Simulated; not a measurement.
Records of electronic-structure calculations.

**SnSe2 monolayer (1T): phonons and vibrational spectra**

The cell holds 3 atoms: 1 Sn and 2 Se. Cell: a = 3.802 Å, b = 3.802 Å, c = 29.927 Å, α = 90.0°, β = 90.0°, γ = 120.0°. Vacuum lies along c.

```yaml
method: DFT PBEsol, scalar-relativistic, plane waves, PAW
program: unnamed code
settings_of_one_run: cutoff 420 eV, 9×9×1 k-mesh, 3×3×1 q-mesh, fixed occupations
cost: 4 runs, 13 min in all on 8 threads of Arm Neoverse V2, shared host (the runs of this entry)
notes: Values taken over the cell’s volume include its vacuum. The program’s warnings: phonon interpolation lacks quadrupole term, symmetry narrowed by fft grid and vibrations at or below zero. In a sheet or slab the interpolated bending branch near Γ is rough, since the rotational sum rule isn’t imposed. Spin-orbit coupling is left out, which can matter for the heavy elements here. The starting cell was built on a prototype and not taken from a measurement. These are harmonic frequencies at zero temperature: anharmonic shifts, linewidths and thermal expansion are left out.
space_group_after_relaxation_within_0p01_a: P-3m1
area_per_atom: 4.17 Å²
gap_on_the_k_mesh: 0.800 eV
highest_optical_mode_at_the_zone_centre_no_lo_to_term: 258 cm⁻¹
lowest_optical_zone_centre_mode: 109 cm⁻¹
largest_born_charge_third_of_the_trace: 3.37 e
lowest_mode_on_the_q_mesh_acoustic_modes_at_gamma_apart: 41.6 cm⁻¹
highest_frequency_on_the_path_or_at_a_solved_wavevector: 258 cm⁻¹
imaginary_modes_on_the_3x3x1_q_mesh: none
```

No mode is imaginary at the 3 irreducible wavevectors solved, but between them the interpolated path dips to 16.5i cm⁻¹, so stability is not settled. Without the field, the optical modes at Γ span 109 to 258 cm⁻¹.

[Logs are printed without paths, hosts, clocks, repeated set-up lines and the standing remarks that a program may print on its own settings, such as how far it seeks lower states.]

[Hosts, paths, dates, database ids (printed as entryN), source tags and the programs' standing remarks are cut or masked in the printed files.]
